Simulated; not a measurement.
# ReS2 monolayer (2H): a soft mode frozen in, part 3 of 3

Aim: this structure of ReS2 monolayer (2H) is to be tested for unstable modes, and one is followed downhill.

DFT PBE, scalar-relativistic, plane waves, PAW.

So far. Step 5 (Energy along the mode, all amplitudes (two of the runs …): The lowest of the steps tried is at 0.04 Å, 0.969 meV/atom below the parent; the bottom of the well need not coincide with a step. Step 7 (The new phase in its own primitive cell): The largest force component left is 0.85 meV/Å, within the tolerances set.

## 8. Modes of the new phase, k-mesh 9×9×1

A relaxed structure may still be a saddle point, so its zone-centre modes are computed. No field response is asked, since the mesh shows no gap.

Contents of input.yaml:

```yaml
crystal:
  lattice:
    - [4.9614440888, 2.8644910802, 0.0]
    - [0.0, 5.7289821604, 0.0]
    - [0.0, 0.0, 30.0]
  atoms:
    - { symbol: Re, position: [1.008367603, 0.3333333333, 0.3333333333] }
    - { symbol: Re, position: [0.3333333333, 0.6582990636, 0.3333333333] }
    - { symbol: Re, position: [0.6582990636, 1.008367603, 0.3333333333] }
    - { symbol: S, position: [0.3333333333, -0.0070549651, 0.3815340735] }
    - { symbol: S, position: [0.6737216317, 0.3333333333, 0.3815340735] }
    - { symbol: S, position: [-0.0070549651, 0.6737216317, 0.3815340735] }
    - { symbol: S, position: [0.3333333333, -0.0070549651, 0.2851325932] }
    - { symbol: S, position: [0.6737216317, 0.3333333333, 0.2851325932] }
    - { symbol: S, position: [-0.0070549651, 0.6737216317, 0.2851325932] }
  periodic: [true, true, false]
kpoints:
  mp_grid: { grid: [9, 9, 1] }
hamiltonian:
  xc: pbe
scf:
  occupations: { method: methfessel_paxton, width: 0.15 }
output:
  eigenvalues: true
phonons:
  method: dfpt
```

Started as:

```console
> dft run input.yaml --threads 8 --pin off --max-ram 14336MiB --backend cpu --events-out ev --progress --plain --runs-dir out
```

Numbers of over 12 decimals in the logs are rounded to 6 here.

What it wrote:

```text
[...]
Crystal: 9 atoms, lattice volume = 852.721 Å³
Basis set: ecut = 420 eV, 16721 PW (Γ), exchange–correlation on 96×96×432 points (8 copies of the dense FFT grid, shifted against one another)
Bands: 50, of which v1, the nominal top of the filled ones, is band 41 counted from 1 (40 counted from 0)
Symmetry: 12 space group operations
k-points: 41 of 81 (irreducible under 1 space group operation, time reversal used)
[...]
SCF iter   1: F=—  HF=-38019.043231 eV  |F-HF|=—  |Δ(HF+E_count)|=         —  Δρ=5.17e-3  dr2=3.59e-1  ethr=1.77e-3  ⟨swp⟩=14.7  Hψ=14093  notcnv=0
[...]
SCF iter  11: F=-38019.006417 eV  HF=-38019.006417 eV  |F-HF|=3.64e-11  |Δ(HF+E_count)|=   2.08e-9  S|Δr|=    0.00e0  Δρ=1.36e-8  dr2=1.45e-12  ethr=1.00e-12  ⟨swp⟩=20.0  Hψ=17095  notcnv=0
SCF 1 converged in 11 iterations: F = -38019.006417 eV  dr2 = 1.45e-12
[...]
DFPT response loops at Γ: preconditioner auto → none (partly filled bands, converged f_vac=0.775); β = 0.50; Broyden in place of MSR1
SCF converged after 11 iterations
[...]
Free energy (F): -38019.006417 eV
[...]
Internal energy: -38018.999334 eV  (E = F + TS)
E sigma→0 (E₀):  -38019.004646 eV
Entropy (-TS):   -0.007083 eV (-0.787 meV/atom)
Fermi energy:    -4.134349 eV
[...]
--- Band table (eV; the first three rows and the last of 41) ---
  k-point 0: bands = [... 37 lower, -6.1517, -5.6084, -5.3162, -5.3162, -3.4928, -3.4928, -3.0193, -3.0193, ... 5 higher]
  k-point 1: bands = [... 37 lower, -6.3430, -5.6810, -5.1145, -5.0467, -3.5684, -3.3763, -3.1637, -3.1085, ... 5 higher]
  k-point 2: bands = [... 37 lower, -6.5937, -5.9096, -4.7501, -4.5481, -3.6941, -3.4931, -3.3656, -3.1157, ... 5 higher]
  k-point 40: bands = [... 37 lower, -6.8880, -6.7954, -4.2511, -4.0797, -3.9893, -3.8692, -3.5223, -3.4316, ... 5 higher]
--- Phonons (Γ-DFPT): 5 representative perturbations + reference, on 41 of 81 k-points (Σ response iterations 34) ---
  k mesh reduced under 1 symmetry operation, with k and −k counted as one. Each operation leaves every solved perturbation unchanged. A smaller set is not used because it would not reduce the number of displacements times k-points to solve
  ASR residual: 5.362e-5 → 0.000e0 eV/Å²; symmetrization residual: 1.139e-5 eV/Å²
  ASR residual per site (eV/Å²): 3.67e-5 5.36e-5 3.67e-5 1.23e-5 1.06e-5 1.06e-5 1.23e-5 1.06e-5 1.06e-5
  Γ frequencies (cm⁻¹): -187.55 -67.37 -67.37 0.00 0.00 0.00 91.29 107.79 107.79 267.75 267.75 279.79 279.79 297.09 297.09 307.34 311.37 311.45 311.45 320.92 320.92 323.82 324.89 346.35 346.35 363.29 380.22
  non-analytic LO–TO correction: not included (Born effective charges unavailable; polar crystals: no LO–TO splitting at Γ)
```

Wall time 4.2 min (8 threads of Arm Neoverse V2, shared host); peak memory 6.8 GiB; 31 min of CPU time.

This step gave:

* sum-rule residual before enforcement: 5.36e-5 eV/Å²
* highest optical mode at the zone centre (no LO-TO term): 380.2 cm⁻¹
* lowest optical zone-centre mode: -187.6 cm⁻¹

Patterns of degenerate modes are one choice out of their space. The modes at Γ (shares of kinetic energy by element, %) (negative means imaginary):

| mode | frequency (cm⁻¹) | symmetry | Re % | S % |
| --- | --- | --- | --- | --- |
| 1 | -187.6 | A2' | 79 | 21 |
| 2 | -67.4 | E' | 88 | 12 |
| 3 | -67.4 | E' | 88 | 12 |
| 4 | 0.0 | acoustic | 74 | 26 |
| 5 | 0.0 | acoustic | 74 | 26 |
| 6 | 0.0 | acoustic | 74 | 26 |
| 7 | 91.3 | A1' | 80 | 20 |
| 8 | 107.8 | E'' | 87 | 13 |
| 9 | 107.8 | E'' | 87 | 13 |
| 10 | 267.8 | E'' | 0 | 100 |
| 11 | 267.8 | E'' | 0 | 100 |
| 12 | 279.8 | E'' | 1 | 99 |
| 13 | 279.8 | E'' | 1 | 99 |
| 14 | 297.1 | E'' | 11 | 89 |
| 15 | 297.1 | E'' | 11 | 89 |
| 16 | 307.3 | A2'' | 0 | 100 |
| 17 | 311.4 | not assigned | 0 | 100 |
| 18 | 311.4 | not assigned | 10 | 90 |
| 19 | 311.4 | not assigned | 10 | 90 |
| 20 | 320.9 | E' | 16 | 84 |
| 21 | 320.9 | E' | 16 | 84 |
| 22 | 323.8 | A1' | 19 | 81 |
| 23 | 324.9 | A2' | 21 | 79 |
| 24 | 346.4 | E' | 11 | 89 |
| 25 | 346.4 | E' | 11 | 89 |
| 26 | 363.3 | A2'' | 26 | 74 |
| 27 | 380.2 | A1' | 0 | 100 |

Displacements in mode 1 (-187.6 cm⁻¹), the largest set to 1:
```
Re1 -0.50  0.87  0.00
Re2  1.00  0.00  0.00
Re3 -0.50 -0.87  0.00
S4  -0.88  0.00  0.00
S5   0.44 -0.76  0.00
S6   0.44  0.76  0.00
S7  -0.88  0.00  0.00
S8   0.44 -0.76  0.00
S9   0.44  0.76  0.00
```

Displacements in mode 10 (267.8 cm⁻¹), the largest set to 1:
```
Re1  0.00  0.00  0.00
Re2  0.00  0.00 -0.03
Re3  0.00  0.00  0.03
S4   0.62 -0.71 -0.96
S5   0.61 -1.00 -0.04
S6   0.37 -0.85  0.99
S7  -0.62  0.71 -0.96
S8  -0.61  1.00 -0.04
S9  -0.37  0.85  0.99
```

Before it was imposed, the acoustic sum rule was missed by 5.4e-5 eV/Å². Small misses are needed for a sound result but don't prove that mesh and cutoff are converged. The lowest optical mode is imaginary, 187.6i cm⁻¹, so the energy falls along it.

## 9. The phases reached

The phases reached along the modes that were followed are set side by side.

Energies are those of the first relaxation, on the mesh of the frozen mode; space group, volume and gap are those of the last relaxation. Phases, by row:

| mode frozen in | space group | energy from parent (meV/atom) | volume (Å³/atom) | gap on mesh (eV) | lowest zone-centre optical mode (cm⁻¹) | largest shift (Å) |
| --- | --- | --- | --- | --- | --- | --- |
| parent | P-6m2 | 0 | 95.06 | 0 | – | – |
| q = (0, -0.5, 0), 127i cm⁻¹ | Pmm2 | -92.62 | 86.59 | 0 | 140.8 | 0.268 |
| q = (0.333, 0.333, 0), 107i cm⁻¹ | P-62m | -1.03 | 94.75 | 0 | -187.6 | 0.048 |

## 10. Outcome

```json
{
 "unstable mode of the parent": "q = (0.333, 0.333, 0), 107i cm⁻¹",
 "depth at the lowest point sampled": "0.969 meV/atom",
 "largest atomic shift at that point": "0.04 Å",
 "space group reached (within 0.01 Å)": "P-62m",
 "energy gained over the parent (first relaxation, on the mesh of the frozen mode)": "1.03 meV/atom",
 "area per atom, phase reached": "3.16 Å²",
 "lowest optical zone-centre mode, phase reached": "-188 cm⁻¹",
 "highest optical mode at the zone centre (no LO-TO term), phase reached": "380 cm⁻¹"
}
```

What this shows: Along this mode the structure falls into P-62m, 1.03 meV/atom below the parent. At the parent's cell the well is 0.969 meV/atom deep on the steps tried, with its lowest point at a shift of 0.04 Å. Relaxing atoms and cell changes the gain by +0.06 meV/atom against the lowest step (energies at zero smearing). The new phase still has an imaginary mode at the zone centre of its cell, so it is a saddle point on the way to a lower structure. How so shallow a well moves with the k mesh was not tested. Of the 2 patterns followed to their end from this parent, this one ends 91.6 meV/atom above the lowest, Pmm2. Each path keeps the symmetry of its pattern, so a lower phase may lie along a pattern not tried. With no gap, or one that is small against the smearing, the frequencies hang on the k mesh and the smearing, most of all near Kohn anomalies. The phonon runs are without spin polarisation, although the cell has an odd electron count. In a sheet or slab the interpolated bending branch near Γ is rough, since the rotational sum rule isn't imposed. Spin-orbit coupling is left out, which can matter for the heavy elements here. A phonon run warned that its eigensolver left some bands unconverged in a pass. The starting cell was built on a prototype and not taken from a measurement.

[Logs are printed without paths, hosts, clocks, repeated set-up lines and the standing remarks that a program may print on its own settings, such as how far it seeks lower states.]

[Hosts, paths, dates, database ids (printed as entryN), source tags and the programs' standing remarks are cut or masked in the printed files.]
